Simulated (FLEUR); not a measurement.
**Fixed-spin-moment curve of VOs with FLEUR**

Wanted: E(M) for VOs, with its minima.

Program: FLEUR MaX-R8.1. Level of theory: PBEsol; all-electron FLAPW, Dirac cores, scalar-relativistic bands. Results are calculated unless marked as measured.

**1. The starting structure**

Symmetry: Pm-3m, No. 221, cubic system. The conventional cell has a = 3.017 Å, b = 3.017 Å, c = 3.017 Å, α = 90.00°, β = 90.00°, γ = 90.00°. Nearest to V lie 8 Os at 2.61 Å. Nearest to Os lie 8 V at 2.61 Å. Farther neighbours are not listed.

Structure file:

```cif
data_structure
_symmetry_space_group_name_H-M 'Pm-3m'
_symmetry_Int_Tables_number 221
_cell_length_a 3.0166
_cell_length_b 3.0166
_cell_length_c 3.0166
_cell_angle_alpha 90.000
_cell_angle_beta 90.000
_cell_angle_gamma 90.000
_cell_volume 27.45
loop_
_atom_site_label
_atom_site_type_symbol
_atom_site_symmetry_multiplicity
_atom_site_Wyckoff_symbol
_atom_site_fract_x
_atom_site_fract_y
_atom_site_fract_z
_atom_site_occupancy
V1 V 1 a 0.00000 0.00000 0.00000 1
Os1 Os 1 b 0.50000 0.50000 0.50000 1
```

The cell comes from a database of computed structures and need not be the stable phase.

**2. Unconstrained state**

The free run tells which range of moments is worth scanning.

inpgen writes inp.xml from crystal.txt; cutoffs, mixing, functional, smearing and local orbitals are then set in the file. The k list default-1 (kpts.xml, not shown) is a Γ-centred 10×10×10 mesh; where the ranks do not divide the number of points, some are split in two of half the weight.

inp.xml reads:

```
<?xml version="1.0" encoding="UTF-8" standalone="no"?>
<fleurInput fleurInputVersion="0.39">
   <comment>
      VOs
   </comment>
   <calculationSetup>
      <cutoffs Kmax="3.6" Gmax="10.8" GmaxXC="10.8" numbands="0"/>
      <scfLoop itmax="90" minDistance="0.00002" maxIterBroyd="15" imix="Anderson" alpha="0.05" precondParam="0.0" spinf="2.0" sdNocoIR="T"/>
      <coreElectrons ctail="T" frcor="F" kcrel="0" coretail_lmax="0"/>
      <xcFunctional name="PBEs" relativisticCorrections="F"/>
      <magnetism jspins="2"/>
      <soc l_soc="F" theta="0.0" phi="0.0" spav="F"/>
      <expertModes spex="0" secvar="F"/>
      <geometryOptimization l_f="F" forcealpha="1.0" forcemix="BFGS" epsdisp="0.00001" epsforce="0.00001"/>
      <ldaU l_linMix="F" mixParam="0.05" spinf="1.0"/>
   </calculationSetup>
   <cell>
      <bzIntegration valenceElectrons="27.0" mode="hist" fermiSmearingEnergy="0.00110248">
         <kPointListSelection listName="default-1"/>
         <xi:include xmlns:xi="http://www.w3.org/2001/XInclude" href="kpts.xml"> </xi:include>
      </bzIntegration>
      <xi:include xmlns:xi="http://www.w3.org/2001/XInclude" href="sym.xml"> </xi:include>
      <bulkLattice scale="1.0">
         <bravaisMatrix>
            <row-1>    5.7004979198014096     0.0000000000000000     0.0000000000000000</row-1>
            <row-2>    0.0000000000000000     5.7004979198014096     0.0000000000000000</row-2>
            <row-3>    0.0000000000000000     0.0000000000000000     5.7004979198014096</row-3>
         </bravaisMatrix>
      </bulkLattice>
   </cell>
   <atomSpecies>
      <species name="Vanadium (1.501" element="V" atomicNumber="23">
         <mtSphere radius="2.41" gridPoints="797" logIncrement="0.015"/>
         <atomicCutoffs lmax="10" lnonsphr="8"/>
         <electronConfig flipSpins="F">
            <coreConfig>(1s1/2) (2s1/2) (2p1/2) (2p3/2)</coreConfig>
            <valenceConfig>(3s1/2) (3p1/2) (3p3/2) (4s1/2) (3d3/2) (3d5/2)</valenceConfig>
            <stateOccupation state="(3d3/2)" spinUp="0.6" spinDown="0.6"/>
            <stateOccupation state="(3d5/2)" spinUp="1.6505" spinDown="0.1495"/>
         </electronConfig>
         <energyParameters s="4" p="4" d="3" f="4"/>
         <lo type="SCLO" l="0" n="3" eDeriv="0"/>
         <lo type="SCLO" l="1" n="3" eDeriv="0"/>
      </species>
      <species name="Osmium (Os1.000" element="Os" atomicNumber="76">
         <mtSphere radius="2.41" gridPoints="797" logIncrement="0.017"/>
         <atomicCutoffs lmax="10" lnonsphr="8"/>
         <electronConfig flipSpins="F">
            <coreConfig>(1s1/2) (2s1/2) (2p1/2) (2p3/2) (3s1/2) (3p1/2) (3p3/2) (4s1/2) (3d3/2) (3d5/2) (4p1/2) (4p3/2) (5s1/2) (4d3/2) (4d5/2) (4f5/2) (4f7/2)</coreConfig>
            <valenceConfig>(5p1/2) (5p3/2) (6s1/2) (5d3/2) (5d5/2)</valenceConfig>
            <stateOccupation state="(5d3/2)" spinUp="1.2" spinDown="1.2"/>
            <stateOccupation state="(5d5/2)" spinUp="2.3" spinDown="1.3"/>
         </electronConfig>
         <energyParameters s="6" p="6" d="5" f="5"/>
         <lo type="SCLO" l="1" n="5" eDeriv="0"/>
      </species>
   </atomSpecies>
   <atomGroups>
      <atomGroup species="Vanadium (1.501">
         <relPos label="                   1">.0000000000 .0000000000 .0000000000</relPos>
         <force calculate="T" relaxXYZ="TTT"/>
      </atomGroup>
      <atomGroup species="Osmium (Os1.000">
         <relPos label="                   2">1.000/2.000 1.000/2.000 1.000/2.000</relPos>
         <force calculate="T" relaxXYZ="TTT"/>
      </atomGroup>
   </atomGroups>
   <output dos="F" band="F" slice="F">
      <bandDOS minEnergy="-.5*Htr" maxEnergy="0.5*Htr" sigma="0.015" storeEVData="T"/>
      <plotting iplot="0" polar="F">
         <plot TwoD="T" vec1="  1.0  0.0  0.0" vec2="  0.0  1.0  0.0" vec3="  0.0  0.0  1.0" zero="  0.0  0.0  0.0" file="plot"/>
      </plotting>
      <moessbauerParams electricFieldGradient="F" isomerShift="F" coreHyperfine="F" valenceHyperfine="F"/>
   </output>
</fleurInput>
```

crystal.txt reads:

```
VOs
&input film=F cartesian=F /
3.01657359000  0.00000000000  0.00000000000
0.00000000000  3.01657359000  0.00000000000
0.00000000000  0.00000000000  3.01657359000
1.8897261246
1.0 1.0 1.0

2
23 0.00000000000  0.00000000000  0.00000000000 : 1.501
76 0.50000000000  0.50000000000  0.50000000000 : 1.000

&kpt div1=10 div2=10 div3=10 gamma=T /
```

The run is started by

```sh
OMP_NUM_THREADS=1 inpgen -f crystal.txt > inpgen.log  # inp.xml is then edited as shown
OMP_NUM_THREADS=1 mpirun -n 4 fleur_MPI > fleur.log
```

Log:

```text
Welcome to FLEUR        (www.flapw.de)
      MaX-Release 8.1          (www.max-centre.eu)

 ========== k-point set info ==========
 Selected k-point list: default-1
 k-point list type: mesh
 10 x 10 x 10
 Number of k points: 56

 ------------Calculation Setup---------------------------
 Number of MPI-tasks      :            4
 Number of PE/node        :            4
 Number of OMP-threads    :            1
 k-points in parallel     :            4
 pe's per k-point         :            1
 No of k-point loops      :           14
 Eigenvalue solver        :       lapack
 Number of basis functions:          167
 Approximate size of matrices (H+S) per k-point:         0.000 GB
 --------------------------------------------------------
 Iteration:     1   Distance:      15.80572842 me/bohr^3
 Iteration:     2   Distance:      14.62254536 me/bohr^3
 Iteration:     3   Distance:       7.91533615 me/bohr^3
 Iteration:     4   Distance:       7.83476486 me/bohr^3
 Iteration:     5   Distance:       8.99055079 me/bohr^3
 Iteration:     6   Distance:       6.69941791 me/bohr^3
 Iteration:     7   Distance:       7.44854009 me/bohr^3
 Iteration:     8   Distance:       7.53139714 me/bohr^3
 Iteration:     9   Distance:       1.76108289 me/bohr^3
 Iteration:    10   Distance:       1.50896436 me/bohr^3
[... 23 iterations left out ...]
 Iteration:    34   Distance:       0.00392160 me/bohr^3
 Iteration:    35   Distance:       0.00600950 me/bohr^3
 Iteration:    36   Distance:       0.00360970 me/bohr^3
 Iteration:    37   Distance:       0.00127789 me/bohr^3
 Iteration:    38   Distance:       0.00280119 me/bohr^3
 Iteration:    39   Distance:       0.00020843 me/bohr^3
 Iteration:    40   Distance:       0.00025331 me/bohr^3
 Iteration:    41   Distance:       0.00006751 me/bohr^3
 Iteration:    42   Distance:       0.00003809 me/bohr^3
 Iteration:    43   Distance:       0.00000506 me/bohr^3

 ********************************************************************
 Run finished successfully
 Stop message:
   all done
 ********************************************************************

--- out.xml (last complete iteration) ---
<iteration numberForCurrentRun="   43" overallNumber="   43">
         [... left out ...]
         <bandgap value="0.0307714385" units="eV"/>
         <sumValenceSingleParticleEnergies value="-10.7103747293" units="Htr"/>
         <FermiEnergy value="0.5347712635" units="Htr"/>
         <valenceDensity>
            <mtCharges spin="1">
               <mtCharge atomType="1" total="5.9327814" s="1.1714644" p="3.2013919" d="1.5230861" f="0.0291688"/>
               <mtCharge atomType="2" total="6.0164398" s="0.2310229" p="3.1571606" d="2.6030091" f="0.0211654"/>
            </mtCharges>
            <mtCharges spin="2">
               <mtCharge atomType="1" total="5.9327878" s="1.1714645" p="3.2013919" d="1.5230923" f="0.0291688"/>
               <mtCharge atomType="2" total="6.0164392" s="0.2310229" p="3.1571607" d="2.6030083" f="0.0211655"/>
            </mtCharges>
            <spinDependentCharge spin="1" total="13.4999970" interstitial="1.5507757" mtSpheres="11.9492212"/>
            <spinDependentCharge spin="2" total="13.5000030" interstitial="1.5507761" mtSpheres="11.9492269"/>
            <totalCharge value="27.0000000001"/>
         </valenceDensity>
         [... left out ...]
         <allElectronCharges>
            <spinDependentCharge spin="1" total="49.4999970" interstitial="1.5529721" mtSpheres="47.9470249"/>
            <spinDependentCharge spin="2" total="49.5000030" interstitial="1.5529724" mtSpheres="47.9470306"/>
            <totalCharge value="98.9999999768"/>
         </allElectronCharges>
         <magneticMomentsInMTSpheres units="muBohr">
            <globalMagMoment atomType="1" vec="0.00000   0.00000  -0.00001"/>
            <localMagMoment atomType="1" vec="0.00000   0.00000  -0.00001"/>
            <globalMagMoment atomType="2" vec="0.00000   0.00000   0.00000"/>
            <localMagMoment atomType="2" vec="0.00000   0.00000   0.00000"/>
         </magneticMomentsInMTSpheres>
         <moessbauerParams unitsHFF="kG" unitsIS="e/bohr^3" unitsEFG="Htr/bohr^2">
         </moessbauerParams>
         <totalEnergy value="   -18225.3904998249" units="Htr">
            <sumOfEigenvalues value="   -11134.5527923013">
               <coreElectrons value="-11123.8424175720"/>
               <valenceElectrons value="-10.7103747293"/>
            </sumOfEigenvalues>
            <densityCoulombPotentialIntegral value="-31205.8054147244"/>
            <densityEffectivePotentialIntegral value="-31706.7494832788"/>
            <chargeDenXCDenIntegral value="-380.6086388769"/>
            <FockExchangeEnergyValence value="0.0000000000"/>
            <FockExchangeEnergyCore value="0.0000000000"/>
            <atomTypeDependentContributions atomType="1">
               <electronNucleiInteractionDifferentMTs value="1127.1461419738"/>
               <MadelungTerm value="-10.7526500091"/>
            </atomTypeDependentContributions>
            <atomTypeDependentContributions atomType="2">
               <electronNucleiInteractionDifferentMTs value="21628.7088846633"/>
               <MadelungTerm value="-47.4681679170"/>
            </atomTypeDependentContributions>
            <tkbTimesEntropy value="0.0002757239"/>
            <freeEnergy value="-18225.3907755487"/>
            <extrapolationTo0K value="-18225.3906376868"/>
         </totalEnergy>
         <densityConvergence units="me/bohr^3">
            <chargeDensity spin="1" distance="0.0000043745"/>
            <chargeDensity spin="2" distance="0.0000018941"/>
            <overallChargeDensity distance="0.0000044522"/>
            <spinDensity distance="0.0000050622"/>
         </densityConvergence>
      </iteration>
```

The job ended after 26 s (4 MPI ranks of Arm Neoverse V2, shared host; peak memory 0.2 GiB).

Read from the output:

| Property | Result |
| --- | --- |
| free energy | -495938.1479 eV |
| program's band gap on this mesh (in a metal only a level spacing) | 0.03077 eV |
| final state | non-magnetic |

After 43 cycles the seed has died away: no moment is left.

**3. No spin polarisation**

inp.xml: that of step 2 with these lines changed.

```diff
@@ -10,3 +10,3 @@
       <xcFunctional name="PBEs" relativisticCorrections="F"/>
-      <magnetism jspins="2"/>
+      <magnetism jspins="1"/>
       <soc l_soc="F" theta="0.0" phi="0.0" spav="F"/>
@@ -31,3 +31,3 @@
    <atomSpecies>
-      <species name="Vanadium (1.501" element="V" atomicNumber="23">
+      <species name="Vanadium (V)" element="V" atomicNumber="23">
          <mtSphere radius="2.41" gridPoints="797" logIncrement="0.015"/>
@@ -37,4 +37,4 @@
             <valenceConfig>(3s1/2) (3p1/2) (3p3/2) (4s1/2) (3d3/2) (3d5/2)</valenceConfig>
-            <stateOccupation state="(3d3/2)" spinUp="0.6" spinDown="0.6"/>
-            <stateOccupation state="(3d5/2)" spinUp="1.6505" spinDown="0.1495"/>
+            <stateOccupation state="(3d3/2)" spinUp="0.600000" spinDown="0.600000"/>
+            <stateOccupation state="(3d5/2)" spinUp="0.900000" spinDown="0.900000"/>
          </electronConfig>
@@ -44,3 +44,3 @@
       </species>
-      <species name="Osmium (Os1.000" element="Os" atomicNumber="76">
+      <species name="Osmium (Os)" element="Os" atomicNumber="76">
          <mtSphere radius="2.41" gridPoints="797" logIncrement="0.017"/>
@@ -50,4 +50,4 @@
             <valenceConfig>(5p1/2) (5p3/2) (6s1/2) (5d3/2) (5d5/2)</valenceConfig>
-            <stateOccupation state="(5d3/2)" spinUp="1.2" spinDown="1.2"/>
-            <stateOccupation state="(5d5/2)" spinUp="2.3" spinDown="1.3"/>
+            <stateOccupation state="(5d3/2)" spinUp="1.200000" spinDown="1.200000"/>
+            <stateOccupation state="(5d5/2)" spinUp="1.800000" spinDown="1.800000"/>
          </electronConfig>
@@ -58,3 +58,3 @@
    <atomGroups>
-      <atomGroup species="Vanadium (1.501">
+      <atomGroup species="Vanadium (V)">
          <relPos label="                   1">.0000000000 .0000000000 .0000000000</relPos>
@@ -62,3 +62,3 @@
       </atomGroup>
-      <atomGroup species="Osmium (Os1.000">
+      <atomGroup species="Osmium (Os)">
          <relPos label="                   2">1.000/2.000 1.000/2.000 1.000/2.000</relPos>
```

crystal.txt: that of step 2 with these lines changed.

```diff
@@ -9,4 +9,4 @@
 2
-23 0.00000000000  0.00000000000  0.00000000000 : 1.501
-76 0.50000000000  0.50000000000  0.50000000000 : 1.000
+23 0.00000000000  0.00000000000  0.00000000000
+76 0.50000000000  0.50000000000  0.50000000000
```

Log:

```text
[banner, memory and clock lines left out]
Welcome to FLEUR        (www.flapw.de)
      MaX-Release 8.1          (www.max-centre.eu)

 ========== k-point set info ==========
 Selected k-point list: default-1
 k-point list type: mesh
 10 x 10 x 10
 Number of k points: 56

 [... set-up left out ...]
 Iteration:     1   Distance:      16.27552776 me/bohr^3
 Iteration:     2   Distance:      14.70262127 me/bohr^3
 Iteration:     3   Distance:       7.22555201 me/bohr^3
 Iteration:     4   Distance:       6.19641798 me/bohr^3
 Iteration:     5   Distance:       6.88986777 me/bohr^3
 Iteration:     6   Distance:       5.18664480 me/bohr^3
 Iteration:     7   Distance:       3.45563628 me/bohr^3
 Iteration:     8   Distance:       0.41307959 me/bohr^3
 Iteration:     9   Distance:       0.42697793 me/bohr^3
 Iteration:    10   Distance:       0.06937989 me/bohr^3
 Iteration:    11   Distance:       0.01829630 me/bohr^3
 Iteration:    12   Distance:       0.00239386 me/bohr^3
 Iteration:    13   Distance:       0.00033430 me/bohr^3
 Iteration:    14   Distance:       0.00019092 me/bohr^3
 Iteration:    15   Distance:       0.00002530 me/bohr^3
 Iteration:    16   Distance:       0.00001609 me/bohr^3

 ********************************************************************
 Run finished successfully
 Stop message:
   all done
 ********************************************************************

--- out.xml (last complete iteration) ---
<iteration numberForCurrentRun="   16" overallNumber="   16">
         [... left out ...]
         <bandgap value="0.0307750749" units="eV"/>
         <sumValenceSingleParticleEnergies value="-10.7103741640" units="Htr"/>
         <FermiEnergy value="0.5347712731" units="Htr"/>
         [... left out ...]
         <totalEnergy value="   -18225.3904998443" units="Htr">
            <sumOfEigenvalues value="   -11134.5527869305">
               <coreElectrons value="-11123.8424127665"/>
               <valenceElectrons value="-10.7103741640"/>
            </sumOfEigenvalues>
         [... left out ...]
            <freeEnergy value="-18225.3907755682"/>
            <extrapolationTo0K value="-18225.3906377062"/>
         </totalEnergy>
         <densityConvergence units="me/bohr^3">
            <chargeDensity spin="1" distance="0.0000160928"/>
         </densityConvergence>
      </iteration>
```

Run time: 6.7 s. Hardware: 4 MPI ranks; peak memory 0.2 GiB.

This step gave:

- free energy: -495938.1479 eV
- program's band gap on this mesh (in a metal only a level spacing): 0.03078 eV
- final state: non-magnetic (no spin polarisation)

Its energy lies -0.0 meV a cell from the free run's.

(Part 1 of 2 ends here.)

[Logs and program files are shortened in this print: banners, set-up blocks, solver, clock and traceback lines can be left out without a mark of their own.]

[Logs are printed without paths, hosts, clocks, repeated set-up lines and the standing remarks that a program may print on its own settings, such as how far it seeks lower states.]

[Hosts, paths, dates, database ids (printed as entryN), source tags and the programs' standing remarks are cut or masked in the printed files.]

[Where a cell is said to come from a database of computed structures, the database is the Materials Project.]
